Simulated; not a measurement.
**CdH2 (model cell, started as fluorite): phonon inputs changed**

Wanted: the effect of changed and faulty phonon settings on CdH2 (model cell, started as fluorite).

Main program and level: unnamed code; DFT PBEsol, scalar-relativistic, plane waves, PAW.

The structure was built from a prototype and need not be the compound's stable phase.

## (1) The structure

Symmetry: Fm-3m, No. 225, cubic system. The conventional cell has a = 5.015 Å, b = 5.015 Å, c = 5.015 Å, α = 90.00°, β = 90.00°, γ = 90.00°. Cd has 8 H at 2.17 Å nearest. H has 4 Cd at 2.17 Å nearest. Farther neighbours are not listed.

## (2) Modes at Γ

The cell comes from relaxations at this level that are not shown. The zone centre comes first: it holds the modes that light can see, as far as symmetry allows. No field response is asked, since the mesh shows no gap.

input.yaml reads:

```yaml
crystal:
  lattice:
    - [0.0, 2.5074531997, 2.5074531997]
    - [2.5074531997, 0.0, 2.5074531997]
    - [2.5074531997, 2.5074531997, 0.0]
  atoms:
    - { symbol: Cd, position: [0.0, 0.0, 0.0] }
    - { symbol: H, position: [0.25, 0.25, 0.25] }
    - { symbol: H, position: [0.75, 0.75, 0.75] }
kpoints:
  mp_grid: { grid: [16, 16, 16] }
hamiltonian:
  xc: pbesol
scf:
  occupations: { method: methfessel_paxton, width: 0.2 }
output:
  eigenvalues: true
phonons:
  method: dfpt
```

Launch:

```console
> dft run input.yaml --threads 4 --pin off --max-ram 7168MiB --backend cpu --events-out ev --progress --plain --runs-dir out
```

Numbers of over 12 decimals in the logs are rounded to 6 here.

Log:

```text
zone centre: on kpoints.mp_grid the ground state, and the responses unless they are solved on pairs of k-points, stand on 349 of the mesh's 4096 k-points, reduced under 8 symmetry operations, with k and −k counted as one. Each operation leaves every solved displacement unchanged or reverses it
Engine: dft, aarch64-unknown-linux-gnu
Pseudopotentials: kind: paw
Pseudopotential: Cd, paw, valence charge 20, recommended cutoff 420 eV (normal), Cd.paw
Pseudopotential: H, paw, valence charge 1, recommended cutoff 420 eV (normal), H.paw
Functional definition: PBEsol
  exchange = pbesol_x
  correlation = pbesol_c
Crystal: 3 atoms, lattice volume = 31.530 Å³
Basis set: ecut = 420 eV, 609 PW (Γ), exchange–correlation on 48×48×48 points (8 copies of the dense FFT grid, shifted against one another)
Bands: 15, of which v1, the nominal top of the filled ones, is band 11 counted from 1 (10 counted from 0)
Symmetry: 48 space group operations
k-points: 349 of 4096 (irreducible under 8 space group operations, time reversal used)
Non-local potential: Cd, projectors of the file, l = 0: 3, l = 1: 2, l = 2: 2, l = 3: 1
Non-local potential: H, projectors of the file, l = 0: 2, l = 1: 1
PAW form: soft (Blöchl's): semilocal exchange-correlation on the pseudo side does not see the compensation charge
PAW frozen core: Cd, regenerated for the run's functional, and the local potential with it (the file was generated under x = pbe(κ = 0.804, μ = 0.219515), c = pbe(β = 0.066725))
PAW one-centre angular grid: Cd, 590 points (default); XC on 64 Gauss nodes
PAW one-centre angular grid: H, 110 points (default); XC on 64 Gauss nodes
Initial density: superposition of atomic densities (neutral atoms: chi_scale 0, normalization atom), corrected by the library's trained network
Initial wavefunctions: pseudopotential atomic-orbital guess
Functional: x = pbesol(κ = 0.804, μ = 0.123457), c = pbesol(β = 0.046)
SCF iter   1: F=—  HF=-8213.774298 eV  |F-HF|=—  |Δ(HF+E_count)|=         —  Δρ=1.27e-2  dr2=3.73e-2  ethr=1.77e-3  ⟨swp⟩=4.1  Hψ=23313  notcnv=0
preconditioner: auto → Kerker (q_TF=auto, 2.569 Å⁻¹)  [metal: Δε(μ)=0.038 eV  Ē_g=13.432 eV  σ=0.200 eV  W_gap=0.16  n_scr=14 (ndim 8)  ℏωp=24.7 eV  f_vac=0.044  D(μ)=0.77/eV (n_scr^D=0)]
SCF iter   2: F=—  HF=-8213.765921 eV  |F-HF|=—  |Δ(HF+E_count)|=   8.38e-3  S|Δr|=    0.00e0  Δρ=6.30e-3  dr2=1.07e-2  ethr=1.70e-4  ⟨swp⟩=1.0  Hψ=8027  notcnv=0
SCF iter   3: F=—  HF=-8213.763131 eV  |F-HF|=—  |Δ(HF+E_count)|=   2.79e-3  S|Δr|=    0.00e0  Δρ=9.87e-4  dr2=3.79e-4  ethr=4.85e-5  ⟨swp⟩=1.6  Hψ=5533  notcnv=0
SCF iter   4: F=—  HF=-8213.763242 eV  |F-HF|=—  |Δ(HF+E_count)|=   1.11e-4  S|Δr|=    0.00e0  Δρ=5.29e-4  dr2=1.08e-4  ethr=1.72e-6  ⟨swp⟩=2.1  Hψ=7706  notcnv=0
SCF iter   5: F=—  HF=-8213.763336 eV  |F-HF|=—  |Δ(HF+E_count)|=   9.42e-5  S|Δr|=    0.00e0  Δρ=1.31e-4  dr2=3.55e-6  ethr=4.92e-7  ⟨swp⟩=2.0  Hψ=6691  notcnv=0
SCF iter   6: F=—  HF=-8213.763343 eV  |F-HF|=—  |Δ(HF+E_count)|=   6.12e-6  S|Δr|=    0.00e0  Δρ=2.51e-5  dr2=1.40e-7  ethr=1.61e-8  ⟨swp⟩=2.0  Hψ=7370  notcnv=0
SCF iter   7: F=—  HF=-8213.763339 eV  |F-HF|=—  |Δ(HF+E_count)|=   3.72e-6  S|Δr|=    0.00e0  Δρ=3.01e-6  dr2=1.19e-9  ethr=6.36e-10  ⟨swp⟩=2.2  Hψ=7508  notcnv=0
SCF iter   8: F=—  HF=-8213.763339 eV  |F-HF|=—  |Δ(HF+E_count)|=   2.16e-9  S|Δr|=    0.00e0  Δρ=3.84e-7  dr2=2.84e-11  ethr=5.40e-12  ⟨swp⟩=2.0  Hψ=8354  notcnv=0
SCF iter   9: F=-8213.763339 eV  HF=-8213.763339 eV  |F-HF|=1.82e-12  |Δ(HF+E_count)|=  2.91e-11  S|Δr|=    0.00e0  Δρ=4.16e-8  dr2=3.35e-13  ethr=1.00e-12  ⟨swp⟩=5.0  Hψ=18069  notcnv=0
SCF 1 converged in 9 iterations: F = -8213.763339 eV  dr2 = 3.35e-13
  greatest PAW one-centre occupation: 1.000 electrons in one spin orbital (limit 2), on the Cd atom at site 0 (counted from 0), in its partial waves of l = 0
DFPT response loops at Γ: preconditioner auto → Kerker (q_TF=auto, 2.569 Å⁻¹) (partly filled bands, converged f_vac=0.031); β = 1.00, the filter's whole step (`scf.mixing.beta` (0.50) is not read by the response loops under this deck's `scf.mixing.preconditioner`; to damp them name `kerker` or `kerker_dos`, under which they read `scf.mixing.beta`, and type it under 1.00, their step now; both keys bind the ground state too); Broyden in place of MSR1
SCF converged after 9 iterations
Stability not checked: this state was not tested for a lower state beside it, because cold or Methfessel-Paxton smearing, or corrected tetrahedra, fill the levels in a way that the test cannot read (fill_not_monotonic; see scf.lower_state_search)
Free energy (F): -8213.763339 eV
Harris-Foulkes:  -8213.763339 eV  (|F-HF|=1.82e-12)
Internal energy: -8213.763213 eV  (E = F + TS)
E sigma→0 (E₀):  -8213.763307 eV
Entropy (-TS):   -0.000126 eV (-0.042 meV/atom)
Fermi energy:    9.768197 eV
--- Per-component energies (eV) ---
  E_band       = -473.698598
  E_kinetic    = 530.111633
  E_local      = -3411.070643  (includes V_loc(G=0)·N_el)
  E_nonlocal   = 39.519166
  E_hartree    = 1575.858870
  E_xc         = -192.223762
  E_vxc        = -242.908124  (∫ρ·V_xc dr)
  E_paw        = -4014.932549  (= ΣΔE_a)
  E_vpaw       = -541.066449  (= ΣTr[D̂ρ^β])
  E_aug_tail   = -0.001949  (compensation charges beyond the density's cutoff)
  E_ewald      = -2741.365939
  E_core_change = 0.341960  (= ΣΔE_core)
  E_smearing   = -0.000126  (= −TS)
  E_closure    = -0.000000  (closes the sum)
  Σ components = -8213.763339   (vs F -8213.763339, Δ=0.00e0)
--- Band table (eV; the first three rows and the last of 349) ---
  k-point 0: bands = [... 7 lower, 1.0663, 1.3659, 1.3659, 10.1398, 20.3817, 20.3817, 20.3817, 20.6314]
  k-point 1: bands = [... 7 lower, 1.0753, 1.3642, 1.3642, 10.1333, 19.2369, 20.1096, 20.1096, 20.2961]
  k-point 2: bands = [... 7 lower, 1.0986, 1.3622, 1.3622, 10.0758, 17.6441, 19.5419, 19.6014, 19.6014]
  k-point 348: bands = [... 7 lower, 1.4071, 1.5540, 6.6335, 6.6335, 9.2942, 11.8944, 19.1217, 19.1217]
--- Phonons (Γ-DFPT): 2 representative perturbations + reference, on 349 of 4096 k-points (Σ response iterations 8) ---
  k mesh reduced under 8 symmetry operations, with k and −k counted as one. Each operation leaves every solved displacement unchanged or reverses it
  ASR residual: 1.656e-5 → 0.000e0 eV/Å²; symmetrization residual: 4.213e-8 eV/Å²
  ASR residual per site (eV/Å²): 1.66e-5 1.16e-5 1.16e-5
  Γ frequencies (cm⁻¹): -219.64 -219.64 -219.64 0.00 0.00 0.00 664.18 664.18 664.18
  non-analytic LO–TO correction: not included (Born effective charges unavailable; polar crystals: no LO–TO splitting at Γ)
```

Elapsed: 12 s, on 4 threads of Arm Neoverse V1, shared host; peak memory 0.67 GiB; 42 s of CPU time.

Numbers from this step:

```
volume per atom                                         : 10.51 Å³
gap on the k-mesh                                       : 0 eV
sum-rule residual before enforcement                    : 1.66e-5 eV/Å²
point group                                             : m-3m
highest optical mode at the zone centre (no LO-TO term) : 664.2 cm⁻¹
lowest optical zone-centre mode                         : -219.6 cm⁻¹
```

Patterns of degenerate modes are one choice out of their space. The modes at Γ (shares of kinetic energy by element, %) (negative means imaginary):

| mode | frequency (cm⁻¹) | symmetry | Cd % | H % |
| --- | --- | --- | --- | --- |
| 1 | -219.6 | T1u | 2 | 98 |
| 2 | -219.6 | T1u | 2 | 98 |
| 3 | -219.6 | T1u | 2 | 98 |
| 4 | 0.0 | acoustic | 98 | 2 |
| 5 | 0.0 | acoustic | 98 | 2 |
| 6 | 0.0 | acoustic | 98 | 2 |
| 7 | 664.2 | T2g | 0 | 100 |
| 8 | 664.2 | T2g | 0 | 100 |
| 9 | 664.2 | T2g | 0 | 100 |

Displacements in mode 1 (-219.6 cm⁻¹), the largest set to 1:
```
Cd1  0.00  0.00 -0.02
H2   0.00  0.01  1.00
H3   0.00  0.01  1.00
```

Displacements in mode 7 (664.2 cm⁻¹), the largest set to 1:
```
Cd1  0.00  0.00  0.00
H2   0.00 -0.30 -1.00
H3   0.00  0.30  1.00
```

Before it was imposed, the acoustic sum rule was missed by 1.7e-5 eV/Å². Small misses are needed for a sound result but don't prove that mesh and cutoff are converged. The lowest optical mode is imaginary, 219.6i cm⁻¹, so the energy falls along it.

## (3) The dispersion

Stability and thermal properties need the whole zone. Linear response on a 4×4×4 q mesh gives force constants as far as a supercell of that size would.

Edit input.yaml of step 2 so:

```diff
@@ -19 +19,8 @@
   method: dfpt
+  qmesh: [4, 4, 4]
+  temperatures: { t_max: 1000, t_step: 50 }
+  qpath:
+    path:
+      - [[0.0, 0.0, 0.0], [0.5, 0.0, 0.5], [0.625, 0.25, 0.625]]
+      - [[0.375, 0.375, 0.75], [0.0, 0.0, 0.0], [0.5, 0.5, 0.5], [0.5, 0.25, 0.75], [0.5, 0.0, 0.5]]
+    npoints: 10
```

Log:

```text
Warning: phonons: the dynamical matrix that this run interpolates holds no multipole term above the dipole-dipole one, and a site of this crystal is no centre of inversion, so its interpolated transverse optical and acoustic branches and sound speeds can stay off near Gamma, and the density of states and the thermodynamics with them. What a run solves at a wave vector of phonons.qpoints, Gamma apart, where the deck admits one, is free of this, and under fd what a larger phonons.supercell samples
[...]
Crystal: 3 atoms, lattice volume = 31.530 Å³
Basis set: ecut = 420 eV, 609 PW (Γ), exchange–correlation on 48×48×48 points (8 copies of the dense FFT grid, shifted against one another)
Bands: 15, of which v1, the nominal top of the filled ones, is band 11 counted from 1 (10 counted from 0)
Symmetry: 48 space group operations
k-points: 145 of 4096
[...]
SCF iter   1: F=—  HF=-8213.774310 eV  |F-HF|=—  |Δ(HF+E_count)|=         —  Δρ=1.27e-2  dr2=3.73e-2  ethr=1.77e-3  ⟨swp⟩=4.2  Hψ=9699  notcnv=0
[...]
SCF iter   9: F=-8213.763339 eV  HF=-8213.763339 eV  |F-HF|=0.00e0  |Δ(HF+E_count)|=  2.73e-11  S|Δr|=    0.00e0  Δρ=4.12e-8  dr2=3.27e-13  ethr=1.00e-12  ⟨swp⟩=5.0  Hψ=7498  notcnv=0
SCF 1 converged in 9 iterations: F = -8213.763339 eV  dr2 = 3.27e-13
[...]
iter 1 solved again at ethr=6.68e-9 eV; its pass at ethr=3.10e-3 eV (dr2=1.47e-6 eV) is discarded
SCF iter   1: F=—  HF=-8213.763339 eV  |F-HF|=—  |Δ(HF+E_count)|=         —  Δρ=1.20e-7  dr2=3.51e-12  ethr=6.68e-9  ⟨swp⟩=3.2  Hψ=16119  notcnv=0
eigensolver tolerance schedule: the retry pair's looser diagonalisation over-reported the residual by 419481.80 of it (diagonalisation noise at 9.47 of the residual, at the tolerance the schedule requests for it); recorded, not acted on — ethr = c·dr2/N_el stays at c = 1.0e-1
[...]
SCF iter   2: F=-8213.763339 eV  HF=-8213.763339 eV  |F-HF|=1.82e-12  |Δ(HF+E_count)|=  4.00e-11  S|Δr|=    0.00e0  Δρ=6.72e-8  dr2=1.25e-12  ethr=1.00e-12  ⟨swp⟩=5.4  Hψ=8151  notcnv=0
SCF 2 converged in 2 iterations: F = -8213.763339 eV  dr2 = 1.25e-12
phonons: the bands overlap, so this run is a metal and interpolates without the dipole-dipole term. If the crystal is really an insulator or semiconductor, its LO-TO splitting is missing
NSCF: frozen V_eff on 145 k-points
[...]
DFPT response loops at q = (0, 0, 0) (fractional): preconditioner auto → Kerker (q_TF=auto, 2.569 Å⁻¹) (partly filled bands, converged f_vac=0.031); β = 1.00, the filter's whole step (`scf.mixing.beta` (0.50) is not read by the response loops under this deck's `scf.mixing.preconditioner`; to damp them name `kerker` or `kerker_dos`, under which they read `scf.mixing.beta`, and type it under 1.00, their step now; both keys bind the ground state too); Broyden in place of MSR1
[...]
SCF converged after 9 iterations
[...]
Free energy (F): -8213.763339 eV
[...]
Internal energy: -8213.763213 eV  (E = F + TS)
E sigma→0 (E₀):  -8213.763307 eV
Entropy (-TS):   -0.000126 eV (-0.042 meV/atom)
Fermi energy:    9.768197 eV
[...]
--- Band table (eV; the first three rows and the last of 145) ---
  k-point 0: bands = [... 7 lower, 1.0663, 1.3659, 1.3659, 10.1398, 20.3817, 20.3817, 20.3817, 20.6314]
  k-point 1: bands = [... 7 lower, 1.0753, 1.3642, 1.3642, 10.1333, 19.2369, 20.1096, 20.1096, 20.2961]
  k-point 2: bands = [... 7 lower, 1.0986, 1.3622, 1.3622, 10.0758, 17.6441, 19.5419, 19.6014, 19.6014]
  k-point 144: bands = [... 7 lower, 1.4071, 1.5540, 6.6335, 6.6335, 9.2942, 11.8944, 19.1217, 19.1217]
--- Phonons (Γ-DFPT): 2 representative perturbations + reference (Σ response iterations 8) ---
  ASR residual: 1.619e-5 → 0.000e0 eV/Å²; symmetrization residual: 1.349e-8 eV/Å²
  ASR residual per site (eV/Å²): 1.62e-5 1.13e-5 1.13e-5
  Γ frequencies (cm⁻¹): -219.64 -219.64 -219.64 0.00 0.00 0.00 664.18 664.18 664.18
--- Phonons (arbitrary-q DFPT): 8 irreducible q on the 4×4×4 mesh ---
  q = [0.0000, 0.0000, 0.0000] (star 1, of the zone-centre solve; hermiticity 2.98e-8, symmetrization 1.54e-11): -219.64 -219.64 -219.64 0.00 0.00 0.00 664.18 664.18 664.18
  q = [0.0000, 0.0000, 0.2500] (star 8, 2 solved perturbations on 2176 of 4096 k-point pairs; hermiticity 3.27e-7, symmetrization 1.76e-9): -420.59 -42.19 -42.19 82.20 82.20 84.56 592.55 592.55 624.98
[...]
q = [0.0000, 0.2500, 0.2500] (star 6, 4 solved perturbations in 3616 linear systems a pass and spin channel, the states on 1160 of 4096 k-point pairs; hermiticity 1.94e-7, symmetrization 1.85e-9): -692.91 -692.91 -289.77 21.01 21.01 87.87 754.54 788.31 788.31
[...]
sum rule: each row above includes the acoustic sum rule's correction from the zone centre's row sums; it moved no ω² by more than (1.75 cm⁻¹)²
  mesh force constants: q→R imaginary residual 2.49e-17; ASR residual 1.619e-5 → 0.000e0 eV/Å²; symmetrization residual 2.220e-15 eV/Å²
  interpolated dispersion: 62 rows × 9 modes
  density of states and harmonic sums: on the 24×24×24 q-mesh, interpolated from the force constants of a 4×4×4 supercell (no non-analytic term)
  largest difference from the sums on the solved wave vectors: F 1.86e-2 eV, S 1.77e-5 and C_V 1.11e-5 eV/K
  zero-point energy: 0.175780 eV/cell   skipped modes (ω ≤ 0): 1089, of them read as no rigid motion or as one in doubt: 1086 (2.566e0 modes/cell left out, lowest -1767.36 cm⁻¹)   left out of the sums: 2.85e-1 of the cell's modes: C_V's classical limit lies that fraction below 3 k_B per atom; for a crystal, a wire or a layer, F and S can be off by more, and a phonons.interpolated_qmesh denser along its periods is the remedy for the sampling
```

It took 6.3 min on 4 threads; peak memory 4 GiB.

This step gave:

```
sum-rule residual before enforcement                    : 1.62e-5 eV/Å²
lowest frequency on the path                            : -1767 cm⁻¹
highest frequency on the path or at a solved wavevector : 976.8 cm⁻¹
lowest mode on the q mesh (acoustic modes at Γ apart)   : -1767 cm⁻¹
```

Frequencies (cm⁻¹) solved at each irreducible wavevector; negative means imaginary. Frequencies by wavevector, by row:

```csv
q in reciprocal lattice units,star,mode 1,mode 2,mode 3,mode 4,mode 5,mode 6,mode 7,mode 8,mode 9
0 0 0,1,-219.6,-219.6,-219.6,0,0,0,664.2,664.2,664.2
0 0 0.25,8,-420.6,-42.2,-42.2,82.2,82.2,84.6,592.5,592.5,625
0 0 -0.5,4,4.2,4.2,78.7,360.8,566.7,566.7,626.4,661.7,661.7
0 0.25 0.25,6,-692.9,-692.9,-289.8,21,21,87.9,754.5,788.3,788.3
0 0.25 -0.5,24,-957,-587.5,-542.9,24.4,57.1,109.8,808.2,841.8,904.1
0 0.25 -0.25,12,-987.6,-7.2,57.2,92.7,291.3,436.8,620.7,700.6,870.5
0 -0.5 -0.5,3,-1767,-1136,-1136,32.3,32.3,120.6,912.2,912.2,970.6
0.25 -0.5 -0.25,6,-1246,-1232,32.9,86.7,86.7,582.7,582.7,903.6,942.4
```

Symmetry leaves 8 wavevectors to solve. The lowest mode among them, the acoustic zeros apart, lies at q = (0, -0.5, -0.5) and is imaginary, 1767.4i cm⁻¹, so the energy falls along it.

## (4) Test: finite displacements in the unit cell alone

The change under test: finite displacements in the unit cell alone. Against the base run the input also has a cap on SCF iterations.

input.yaml, the sections that differ from step 3:

```yaml
scf:
  occupations: { method: methfessel_paxton, width: 0.2 }
  max_iter: 80
phonons:
  method: fd
# crystal, kpoints, hamiltonian, output: as in step 3
```

Log:

```text
Error: invalid value for `phonons.supercell`: required by the finite-displacement method on a deck with neither qmesh nor qpoints — the diagonal repeat sets the real-space truncation of the force constants; set supercell: [n1, n2, n3], or qmesh: [n1, n2, n3] to solve the wavevectors of that mesh each in its own smallest supercell, or method: dfpt for the supercell-free response
```

Elapsed: 0.03 s, on 4 threads; peak memory 0.03 GiB.

The input was rejected at the start.

The program's message: “Error: invalid value for `phonons.supercell`: required by the finite-displacement method on a deck with neither qmesh nor qpoints — the diagonal repeat sets the real-space truncation of the force cons …”

The fault put into the input: finite displacements without a supercell.

[end of part 1 of 2]

[Logs are printed without paths, hosts, clocks, repeated set-up lines and the standing remarks that a program may print on its own settings, such as how far it seeks lower states.]

[Hosts, paths, dates, database ids (printed as entryN), source tags and the programs' standing remarks are cut or masked in the printed files.]
